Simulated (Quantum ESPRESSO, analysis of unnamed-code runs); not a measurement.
# Boron in silicon: force constant, counter-mass and isotope shift of the local mode

Boron on a silicon site is lighter than the atoms it replaces, and its vibration gives an infrared line by which the ionised acceptor can be recognised. A change of isotope moves the line without changing the chemistry, and the size of the move tells how much of the vibration belongs to boron. Three things are asked of the computed mode: its force constant, the effective mass that moves against the boron atom, and the position of the line for boron-10.

| quantity | symbol | value | unit | origin |
| --- | --- | --- | --- | --- |
| local mode | $\tilde\nu_1$ | 594.30 | cm⁻¹ | computed [1] |
| highest mode carried mainly by host atoms among the displaced ones | $\tilde\nu_h$ | 370.2 | cm⁻¹ | computed [1] |
| share of the squared mass-weighted amplitude on the B atom | $p$ | 0.818 | – | computed [1] |
| its mass in the calculation | $m_1$ | 10.810 | u | tabulated atomic mass |
| mass of the new isotope | $m_2$ | 10.013 | u | tabulated isotope mass |
| mass of a nearest neighbour, Si (4 within 12 % of the shortest distance) | $M$ | 28.09 | u | tabulated atomic mass |
| shortest distance to a neighbour | $d$ | 2.099 | Å | computed [2] |

[1] Computed: Quantum ESPRESSO 7.5, plane-wave DFT, PBE, GBRV 1.5 PBE potentials; harmonic modes of the atoms near the defect from central differences of forces, the other atoms held.

[2] Computed: Quantum ESPRESSO 7.5, plane-wave DFT, PBE, GBRV 1.5 PBE potentials; relaxation of all atoms of a defect supercell at fixed charge in a uniform background.

Constants: $u$ = 1.6605×10⁻²⁷ kg; $c$ = 2.9979×10⁸ m/s.

## A student's solution (contains a mistake)

*I treat the mode as boron, of mass $m_1$, on a spring against a mass $\chi M$. The momenta are equal and opposite, so the amplitudes are in the ratio $\chi M/m_1$. Boron has the share $p$ of the squared amplitude, so*

$$\frac{p}{1-p}=\left(\frac{\chi M}{m_1}\right)^2,\qquad \chi M=10.810\sqrt{\frac{0.818}{1-0.818}}=22.92\ \text{u}.$$

*The spring is the same for both isotopes, hence*

$$\tilde\nu_2=594.30\sqrt{\frac{1/10.013+1/22.92}{1/10.810+1/22.92}}=610.16\ \text{cm}^{-1}.$$

## Which amplitude is shared

The momentum balance is right, and so is the isotope formula. The mistake is in the meaning of $p$. An eigenvector of the dynamical matrix has components $\sqrt{m_i}\,u_i$, not plain displacements $u_i$, so $p$ is boron's share of $\sum m_i u_i^2$.

Two checks would have shown it. For two masses the weighted share is $\chi M/(m_1+\chi M)$; with 22.92 u this returns about 0.68, not 0.818. The counter-mass is also smaller than the mass of one silicon atom, which is not expected if whole, free neighbours recoil against the boron. In a crystal, where springs also hold the neighbours from behind, that second sign is only a warning; the first is decisive.

## Two masses and one spring

In the harmonic approximation, with force constants that do not depend on nuclear mass, let $u$ be the displacement of boron and $v$ that of everything moving against it, lumped into one free mass:

$$m\ddot u=-k(u-v),\qquad \chi M\ddot v=-k(v-u).$$

The vibration has $mu+\chi Mv=0$ and

$$\omega^2=k\left(\frac1m+\frac1{\chi M}\right).$$

The weighted share is then

$$p=\frac{mu^2}{mu^2+\chi Mv^2}=\frac{\chi M}{m+\chi M},\qquad \chi M=\frac{pm}{1-p}.$$

With the computed share,

$$\chi M=\frac{0.818\times10.810}{1-0.818}=48.6\ \text{u},\qquad \chi=\frac{48.6}{28.09}=1.73.$$

More than one of the four silicon neighbours takes part in the recoil. As they do not all move parallel to the boron, $\chi$ is an effective mass in units of one silicon atom and not a count of atoms.

## The force constant

The reduced mass is

$$\mu=\frac{10.810\times48.6}{10.810+48.6}=8.843\ \text{u}.$$

By the formula for $p$ this is simply $pm_1$, which checks the step with one multiplication. With $\omega=2\pi c\tilde\nu_1$, and a factor of 100 to turn cm⁻¹ into m⁻¹,

$$k=8.843\times1.6605\times10^{-27}\,\left(2\pi\times2.9979\times10^{8}\times100\times594.30\right)^2=184\ \text{N/m}.$$

The unit is kg s⁻², which is N/m. This is the stiffness of boron against its whole cage in this mode, not that of a single Si–B bond.

## The line of boron-10

One more approximation is needed, that $\chi M$ stays fixed when the isotope changes:

$$\tilde\nu_2=594.30\sqrt{\frac{1/10.013+1/48.6}{1/10.810+1/48.6}}=613.34\ \text{cm}^{-1}.$$

The sums should not be rounded on the way; four figures in them are too few for the last decimals. The ratio of the lines is $\tilde\nu_1/\tilde\nu_2=594.30/613.34=0.9690$.

Two limits frame the result. A rigid cage, $\chi\to\infty$, gives

$$\tilde\nu_2^{(0)}=594.30\sqrt{\frac{10.810}{10.013}}=617.50\ \text{cm}^{-1},$$

and a free diatomic molecule, $\chi=1$, gives

$$\tilde\nu_2^{(1)}=594.30\sqrt{\frac{10.810\,(10.013+28.09)}{10.013\,(10.810+28.09)}}=611.14\ \text{cm}^{-1}.$$

The student's line lies below even the second.

| quantity | estimate | reference | unit | estimate less reference |
| --- | --- | --- | --- | --- |
| counter-mass from the share against the dynamical matrix with the new mass | 613.34 | 613.40 (a) | cm⁻¹ | −0.060 |
| rigid cage against the dynamical matrix with the new mass | 617.50 | 613.40 (a) | cm⁻¹ | +4.1 |
| free diatomic against the dynamical matrix with the new mass | 611.14 | 613.40 (a) | cm⁻¹ | −2.3 |

(a) Full calculation, as in [1].

## Why the agreement is so close

The reference is the same dynamical matrix solved again with the new mass, so only the treatment of the masses is tested. The rigid cage overstates the shift by about a fifth, because it denies the neighbours their recoil; the diatomic understates it by about an eighth, because it gives them too much.

The near-perfect agreement of the estimate from the computed share is largely built in. For a normal mode, $\omega^2$ is the elastic energy term divided by $\sum m_iu_i^2$, and it is stationary against small changes of the pattern. A small change of boron's mass therefore acts only through the denominator:

$$\frac{\delta\omega^2}{\omega^2}=-p\,\frac{\delta m}{m}.$$

The two-mass formula has the same slope, so $p$ already holds the first-order answer. What is tested is the curvature over a mass change of some 7 %. The frequencies behind the remaining miss of −0.060 cm⁻¹ are rounded to 0.1 cm⁻¹, so its size should not be read closely. Its sign can be argued: at the higher frequency the neighbours, driven further above their own host-like modes, follow less than free masses would. Boron's share of the motion therefore grows a little more than the two-mass model allows, and by the slope above the line moves up slightly further than estimated.

## From the cluster to a spectrum

The absolute position deserves less trust than the ratio. PBE usually makes such lattices somewhat soft, by roughly a few per cent in frequency, which is as much as the isotope shift itself. Holding the outer atoms also lowers the line: the highest mode is the maximum of the quotient above over all patterns, and freeing more atoms can only raise a maximum. Nor does lying above the cluster's highest host-like mode, at 370.2 cm⁻¹, prove that a mode is local, since the phonon band of silicon reaches well beyond that value.

The starting mass, 10.810 u, is the average of natural boron, and no atom has it. A natural sample shows separate lines for boron-10 and boron-11, so 0.9690 is not the ratio to look for in a spectrum. The same law, with the mass of boron-11 put in, gives the second line, slightly below the computed 594.30 cm⁻¹. In the ratio of the two real lines a common error of the stiffness cancels; measuring it would test whether boron's share of the motion in the crystal is the one computed for the cluster.

Measured cost of this study's runs, whether or not they are used above (Quantum ESPRESSO's pw.x, PBE, cutoff 612.3 eV), all on 4 MPI ranks of Arm Neoverse V1, shared host:

| run | formula | atoms | charge | k-mesh | runs | wall time |
| --- | --- | --- | --- | --- | --- | --- |
| cell relaxation | Si | 2 | 0 | 7×7×7 | 1 | 7.7 s |
| relaxation of atoms | Si63B | 64 | -1 | – | 1 | 14 min |
| SCF | Si63B | 64 | -1 | – | 30 | 55 to 61 s each |
